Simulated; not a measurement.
# Calculated records

### Vibrations at V_Zn-H2 in ZnSe (F-43m)

The cell holds 65 atoms: 31 Zn, 32 Se and 2 H. Its edges and angles: a = 11.330 Å, b = 11.330 Å, c = 11.330 Å, α = 90.0°, β = 90.0°, γ = 90.0°. It derives from ZnSe (space group F-43m). Nearest the centre at fractional (0.500, 0.500, 0.500): H64 at 1.24 Å, H65 at 1.25 Å, Se46 at 2.30 Å, Se53 at 2.30 Å, Se8 at 2.70 Å, Se31 at 2.70 Å, Zn44 at 3.92 Å, Zn51 at 3.92 Å.

| Quantity | Value |
| --- | --- |
| method | plane-wave PAW DFT, r2SCAN; finite-displacement force constants among the atoms nearest to a defect, the others at rest |
| program | unnamed code |
| settings | cutoff 500 eV, 1×1×1 k-mesh, smearing width 0.01 eV, host energy dense -4402.75 eV/atom, host miss at planned k 0.0318643 eV/atom, planned k 1x1x1 Gamma-centred, sites displaced 6, cell from the host's, relaxed in a run of its own |
| cost | 1 run, 25 min in all on 4 threads of Arm Neoverse V1, shared host (the runs of this entry) |
| notes | One k-point samples the zone, so gaps and level spacings can miss the band edges. The program’s warnings: xc grid below advised for finite displacements. Limits: harmonic modes at zero temperature, the far atoms held, one cell of 65 atoms sampled at the zone centre, and r2SCAN’s own bond lengths, which move frequencies by a few per cent. The run warns that the grid of the exchange–correlation energy is coarse for finite displacements. |
| atoms displaced | 6 |
| highest modes | 2326, 2312, 579, 516 cm⁻¹ |
| highest mode lies on | 2 H atoms, share 0.99 |

The highest mode among the displaced atoms lies at 2326 cm⁻¹, with a share of 0.99 on 2 H atoms. More than 3 % above the host's highest zone-centre mode (241 cm⁻¹, from a linear-response run of the host's unit cell, which may be at another functional or a lower cutoff, so it is good to some per cent) lie 2326 cm⁻¹ (2 H atoms), 2312 cm⁻¹ (2 H atoms), 579 cm⁻¹ (2 H atoms), 516 cm⁻¹ (2 H atoms), 456 cm⁻¹ (2 H atoms), 417 cm⁻¹ (2 H atoms). A mode above the host's spectrum can't spread into the crystal, and holding atoms can only lower the highest mode, so that one is local unless the host has higher modes off the zone centre.

[Hosts, paths, dates, database ids (printed as entryN), source tags and the programs' standing remarks are cut or masked in the printed files.]
